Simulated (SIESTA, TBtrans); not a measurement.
# Transport through 5 atomic layers of Ge(001), Ge-terminated, between Fe(100) leads (relaxed at zero bias, lead layers held), part 2 of 4

Aim: how much does the transmission of 5 atomic layers of Ge(001), Ge-terminated, between Fe(100) leads (relaxed at zero bias, lead layers held) hang on the level of theory, and what does each level cost? The current runs along the third cell vector; the first and last atoms are layers of the leads.

SIESTA 5.4.2 and TBtrans 5.4.2; PBE, numerical atomic orbitals (DZP), PseudoDojo norm-conserving files converted to PSML; other levels are named step by step (the session's first sound run).

So far. Step 2 (Relaxing the channel): The path lists 14 of the run's 15 geometries; the energy of the last one is missing from the table. From the first geometry to the last the energy changes by -0.339 eV. Step 3 (One principal layer of the lead): SIESTA lists orbital radii in bohr. The longest on the lead's atoms, 6.58 bohr, is 3.48 Å, so two such orbitals overlap up to 6.96 Å; the nearest atoms of layers two apart are 10.11 Å apart.

## Step 4: Self-consistent junction, 0 V, case PBE, DZP, periodic

This step: PBE, numerical atomic orbitals (DZP), PseudoDojo norm-conserving files converted to PSML; periodic run of the junction (SIESTA 5.4.2).

System of this step: 5 atomic layers of Ge(001), Ge-terminated, between Fe(100) leads as built, then relaxed. The cell holds 39 atoms: 34 Fe and 5 Ge. Cell: a = 4.002 Å, b = 4.002 Å, c = 31.810 Å, α = 90.0°, β = 90.0°, γ = 90.0°. Regions: left electrode layer, 12 atoms (12 Fe); scattering region, 15 atoms (10 Fe and 5 Ge); right electrode layer, 12 atoms (12 Fe). The structure's axis is c.

The junction runs as a periodic cell, and its Hamiltonian is saved for the transmission.

Contents of DEV.fdf:

```
SystemLabel DEV
NumberOfAtoms 39
NumberOfSpecies 2
%block ChemicalSpeciesLabel
  1 26 Fe
  2 32 Ge
%endblock ChemicalSpeciesLabel
LatticeConstant 1.0 Ang
%block LatticeVectors
  4.002224 0.000000 0.000000
  0.000000 4.002224 0.000000
  0.000000 0.000000 31.809970
%endblock LatticeVectors
AtomicCoordinatesFormat Ang
%block AtomicCoordinatesAndAtomicSpecies
  0.000000 0.000000 0.707500 1
  2.001112 2.001112 0.707500 1
  2.001112 0.000000 2.122500 1
  0.000000 2.001112 2.122500 1
  0.000000 0.000000 3.537500 1
  2.001112 2.001112 3.537500 1
  2.001112 0.000000 4.952500 1
  0.000000 2.001112 4.952500 1
  0.000000 0.000000 6.367500 1
  2.001112 2.001112 6.367500 1
  2.001112 0.000000 7.782500 1
  0.000000 2.001112 7.782500 1
  0.000000 0.000000 9.183607 1
  2.001112 2.001112 9.185432 1
  2.001112 0.000000 10.583001 1
  0.000000 2.001112 10.582625 1
  0.000000 0.000000 12.025570 2
  2.001112 0.000001 13.691972 2
  2.001112 2.001113 15.198527 2
  0.000001 2.001112 16.704791 2
  0.000000 0.000000 18.375491 2
  2.001109 -0.000000 19.818598 1
  -0.000000 2.001112 19.819486 1
  0.000027 0.000003 21.220514 1
  2.001112 2.001112 21.219396 1
  2.001111 -0.000000 22.624111 1
  -0.000001 2.001112 22.626178 1
  0.000000 0.000000 24.027470 1
  2.001112 2.001112 24.027470 1
  2.001112 0.000000 25.442470 1
  0.000000 2.001112 25.442470 1
  0.000000 0.000000 26.857470 1
  2.001112 2.001112 26.857470 1
  2.001112 0.000000 28.272470 1
  0.000000 2.001112 28.272470 1
  0.000000 0.000000 29.687470 1
  2.001112 2.001112 29.687470 1
  2.001112 0.000000 31.102470 1
  0.000000 2.001112 31.102470 1
%endblock AtomicCoordinatesAndAtomicSpecies
%block DM.InitSpin
  1 2.50
  2 2.50
  3 2.50
  4 2.50
  5 2.50
  6 2.50
  7 2.50
  8 2.50
  9 2.50
  10 2.50
  11 2.50
  12 2.50
  13 2.50
  14 2.50
  15 2.50
  16 2.50
  22 2.50
  23 2.50
  24 2.50
  25 2.50
  26 2.50
  27 2.50
  28 2.50
  29 2.50
  30 2.50
  31 2.50
  32 2.50
  33 2.50
  34 2.50
  35 2.50
  36 2.50
  37 2.50
  38 2.50
  39 2.50
%endblock DM.InitSpin
XC.Functional GGA
XC.Authors PBE
PAO.BasisSize DZP
PAO.EnergyShift 0.01 Ry
PAO.SplitNorm 0.15
Mesh.Cutoff 300 Ry
ElectronicTemperature 300 K
Spin polarized
MaxSCFIterations 200
SCF.MustConverge true
SCF.DM.Tolerance 0.0001
SCF.H.Tolerance 0.001 eV
SCF.Mixer.Method Pulay
SCF.Mixer.Weight 0.05
SCF.Mixer.History 10
WriteMullikenPop 1
%block kgrid.MonkhorstPack
  6 0 0 0.0
  0 6 0 0.0
  0 0 2 0.0
%endblock kgrid.MonkhorstPack
%block TS.Elecs
  Left
  Right
%endblock TS.Elecs
%block TS.Elec.Left
  HS ELEC.TSHS
  DM-init bulk
  chemical-potential Left
  semi-inf-direction -A3
  electrode-position 1
  bulk true
  Eta 0.0001 eV
  Out-of-core true
  tbt.Out-of-core false
%endblock TS.Elec.Left
%block TS.Elec.Right
  HS ELEC.TSHS
  DM-init bulk
  chemical-potential Right
  semi-inf-direction +A3
  electrode-position end -1
  bulk true
  Eta 0.0001 eV
  Out-of-core true
  tbt.Out-of-core false
%endblock TS.Elec.Right
%block TS.ChemPots
  Left
  Right
%endblock TS.ChemPots
%block TS.ChemPot.Left
  mu V/2
  contour.eq
    begin
      C-Left
      T-Left
    end
%endblock TS.ChemPot.Left
%block TS.Contour.C-Left
  part circle
  from -110.0 eV + V/2 to -10 kT + V/2
  points 40
  method g-legendre
%endblock TS.Contour.C-Left
%block TS.Contour.T-Left
  part tail
  from prev to inf
  points 10
  method g-fermi
%endblock TS.Contour.T-Left
%block TS.ChemPot.Right
  mu -V/2
  contour.eq
    begin
      C-Right
      T-Right
    end
%endblock TS.ChemPot.Right
%block TS.Contour.C-Right
  part circle
  from -110.0 eV - V/2 to -10 kT - V/2
  points 40
  method g-legendre
%endblock TS.Contour.C-Right
%block TS.Contour.T-Right
  part tail
  from prev to inf
  points 10
  method g-fermi
%endblock TS.Contour.T-Right
TS.Elecs.Neglect.Principal true
TS.Contours.Eq.Pole 2.5 eV
%block TS.Contours.nEq
  neq
%endblock TS.Contours.nEq
%block TS.Contour.nEq.neq
  part line
  from -|V|/2 - 5 kT to |V|/2 + 5 kT
  delta 0.02 eV
  method mid-rule
%endblock TS.Contour.nEq.neq
Diag.ParallelOverK true
SaveElectrostaticPotential true
DM.UseSaveDM true
SolutionMethod diagon
TS.HS.Save true
```

Run with:

```
> OMP_NUM_THREADS=1 mpirun -n 8 siesta DEV.fdf > periodic.scf0.out
```

Output:

```text
[set-up: chosen lines alone; mixer, timer, moment and ruler lines and repeats of a warning are left out throughout]
                           *  WELCOME TO SIESTA  *
reinit: Reading from file DEV.fdf
reinit: System Label: DEV
Semicore shell(s) with  8 electrons included in the valence for Fe
Semicore shell(s) with 10 electrons included in the valence for Ge
# WARNING: This information might be incomplete!
siesta: System type = bulk
initatomlists: Number of atoms, orbitals, and projectors:     39   736   702
redata: Spin configuration                          = collinear
redata: Mesh Cutoff                                 =   300.0000 Ry
redata: Max. number of SCF Iter                     =      200
Total number of electrons:   614.000000
siesta: k-grid: Number of k-points = 46
Attempting to read DM from file... Failed...
InitMesh: MESH = 48 x 48 x 360 = 829440
InitMesh: Mesh cutoff (required, used) =   300.000   353.981 Ry
[...]
iscf     Eharris(eV)        E_KS(eV)     FreeEng(eV)     dDmax    Ef(eV) dHmax(eV)
   scf:    1  -127392.693797  -127887.916944  -127888.003172  0.495799 -2.291978 54.866337
   scf:    2  -109218.617317  -122035.588848  -122035.680181  0.525042 -2.989531472.311088
   scf:    3  -124492.655827  -127669.203439  -127669.280192  0.505118 -2.883244133.768722
   scf:    4  -127962.449562  -127950.143308  -127950.221232  0.107733 -2.967767 41.323720
   scf:    5  -127881.531662  -127975.347600  -127975.430764  0.206517 -3.156900 51.757247
   scf:    6  -128006.985579  -128021.129706  -128021.220943  0.107273 -3.187327 18.438373
   scf:    7  -128040.664048  -128038.707970  -128038.799567  0.095468 -3.610846 25.256225
   scf:    8  -128038.853691  -128050.625093  -128050.718871  0.091933 -3.871822 20.886913
   scf:    9  -128074.090971  -128070.735375  -128070.834493  0.076365 -4.404186  5.168562
   scf:   10  -128068.591797  -128071.094934  -128071.190191  0.050306 -4.421092  7.576117
   scf:   11  -128072.421843  -128072.178945  -128072.276340  0.017386 -4.442186  3.103715
   scf:   12  -128072.302977  -128072.266949  -128072.364410  0.005533 -4.447465  2.198006
   scf:   13  -128072.386754  -128072.342682  -128072.439506  0.007985 -4.457400  2.277900
   scf:   14  -128072.626195  -128072.519263  -128072.615625  0.008927 -4.467789  0.376336
   scf:   15  -128072.567269  -128072.544936  -128072.640713  0.003125 -4.470924  0.682792
   scf:   16  -128072.620097  -128072.585798  -128072.681045  0.003262 -4.472693  0.331986
   scf:   17  -128072.706561  -128072.652864  -128072.746231  0.008687 -4.477749  0.525668
   scf:   18  -128072.755937  -128072.708438  -128072.800225  0.007804 -4.478294  0.292470
   scf:   19  -128072.737790  -128072.723674  -128072.814712  0.003574 -4.478400  0.179633
   scf:   20  -128072.723558  -128072.726365  -128072.816911  0.002177 -4.475794  0.341779
   scf:   21  -128072.725030  -128072.726094  -128072.816387  0.001214 -4.474566  0.466955
   scf:   22  -128072.731496  -128072.730221  -128072.820708  0.000924 -4.476306  0.175379
   scf:   23  -128072.742059  -128072.736243  -128072.826105  0.002779 -4.473614  0.280181
   scf:   24  -128072.745058  -128072.740874  -128072.830316  0.001935 -4.473002  0.175813
[... further lines left out ...]
   scf:   30  -128072.750362  -128072.749883  -128072.837354  0.001211 -4.472727  0.040553
   scf:   31  -128072.750057  -128072.749970  -128072.837389  0.000260 -4.472724  0.044225
   scf:   32  -128072.750087  -128072.750029  -128072.837415  0.000139 -4.472646  0.041204
   scf:   33  -128072.750113  -128072.750072  -128072.837436  0.000085 -4.472572  0.035093
   scf:   34  -128072.750355  -128072.750212  -128072.837488  0.000387 -4.472464  0.030257
   scf:   35  -128072.750260  -128072.750236  -128072.837505  0.000063 -4.472430  0.028104
   scf:   36  -128072.750518  -128072.750376  -128072.837576  0.000325 -4.472364  0.021400
   scf:   37  -128072.750814  -128072.750590  -128072.837679  0.000559 -4.472299  0.018602
   scf:   38  -128072.750900  -128072.750741  -128072.837740  0.000424 -4.472107  0.015072
   scf:   39  -128072.750883  -128072.750813  -128072.837778  0.000242 -4.472008  0.007789
   scf:   40  -128072.750874  -128072.750843  -128072.837800  0.000171 -4.471788  0.005367
   scf:   41  -128072.751006  -128072.750922  -128072.837830  0.000390 -4.471477  0.004893
   scf:   42  -128072.751116  -128072.751015  -128072.837848  0.000446 -4.471203  0.003246
   scf:   43  -128072.751001  -128072.751008  -128072.837851  0.000079 -4.471153  0.003468
   scf:   44  -128072.750996  -128072.751002  -128072.837850  0.000034 -4.471191  0.002110
   scf:   45  -128072.750990  -128072.750996  -128072.837851  0.000044 -4.471201  0.002024
   scf:   46  -128072.751033  -128072.751014  -128072.837853  0.000098 -4.471154  0.002615
   scf:   47  -128072.750999  -128072.751006  -128072.837855  0.000112 -4.471144  0.002525
   scf:   48  -128072.751003  -128072.751005  -128072.837856  0.000038 -4.471137  0.002055
   scf:   49  -128072.750993  -128072.750999  -128072.837857  0.000078 -4.471149  0.001750
   scf:   50  -128072.751010  -128072.751004  -128072.837858  0.000089 -4.471105  0.001373
   scf:   51  -128072.750991  -128072.750997  -128072.837858  0.000067 -4.471103  0.001005
   scf:   52  -128072.750999  -128072.750998  -128072.837859  0.000042 -4.471095  0.001216
   scf:   53  -128072.750998  -128072.750998  -128072.837859  0.000027 -4.471088  0.000835
SCF Convergence by DM+H criterion
max |DM_out - DM_in|         :     0.0000266546
max |H_out - H_in|      (eV) :     0.0008352929
SCF cycle converged after 53 iterations
[...]
siesta: E_KS(eV) =          -128072.7510
[...]
Max    0.245357    constrained
[...]
[... cut ...]
[...]
siesta: Final energy (eV):
siesta:  Band Struct. =  -21349.560571
siesta:       Kinetic =   62462.648414
siesta:       Hartree =  129457.356866
siesta:         Edftu =       0.000000
siesta:       Eso     =       0.000000
siesta:    Ext. field =       0.000000
siesta:         Exch. =  -18383.151069
siesta:         Corr. =   -1048.576422
siesta:     Bulk bias =       0.000000
siesta:   Exch.-corr. =  -19431.727492
siesta:  Ion-electron = -324216.995025
siesta:       Ion-ion =   23655.966239
siesta:       Ekinion =       0.000000
siesta: D3 dispersion =       0.000000
siesta:         Total = -128072.750998
siesta:         Fermi =      -4.471088
[...]
WARNING: BASIS_ENTHALPY and BASIS_HARRIS_ENTHALPY files are deprecated. They will be removed in future releases.
[...]
Job completed
Job completed
```

Wall time 37 min (8 MPI ranks of Arm Neoverse N1, shared host); peak memory 2.8 GiB.

This step gave:

```yaml
free_energy: -128072.8379 eV
fermi_energy: -4.471 eV
orbitals: 736
```

Mulliken moment by element, in μB:

| element | atoms | mean | spread (r.m.s.) | least | largest |
| --- | --- | --- | --- | --- | --- |
| Fe | 34 | 2.29 | 0.12 | 2.20 | 2.59 |
| Ge | 5 | -0.07 | 0.12 | -0.22 | 0.03 |

The atoms farthest from the mean of their element:

| atom | x, y, z (Å) | Mulliken moment (μB) |
| --- | --- | --- |
| Fe23 | 0.00, 2.00, 19.82 | 2.59 |
| Fe15 | 2.00, 0.00, 10.58 | 2.59 |
| Fe22 | 2.00, 0.00, 19.82 | 2.58 |
| Fe16 | 0.00, 2.00, 10.58 | 2.58 |
| Ge21 | 0.00, 0.00, 18.38 | -0.22 |
| Ge17 | 0.00, 0.00, 12.03 | -0.22 |
| Ge19 | 2.00, 2.00, 15.20 | 0.03 |
| Ge18 | 2.00, 0.00, 13.69 | 0.02 |

This run is periodic; the leads' self-energies come in only at the next step.

(Part 2 of 4 ends here.)

[Logs are printed without paths, hosts, clocks, repeated set-up lines and the standing remarks that a program may print on its own settings, such as how far it seeks lower states.]

[Hosts, paths, dates, database ids (printed as entryN), source tags and the programs' standing remarks are cut or masked in the printed files.]

[The hand estimate by Mott's formula is printed only where it lies within 25 % of the full integral.]
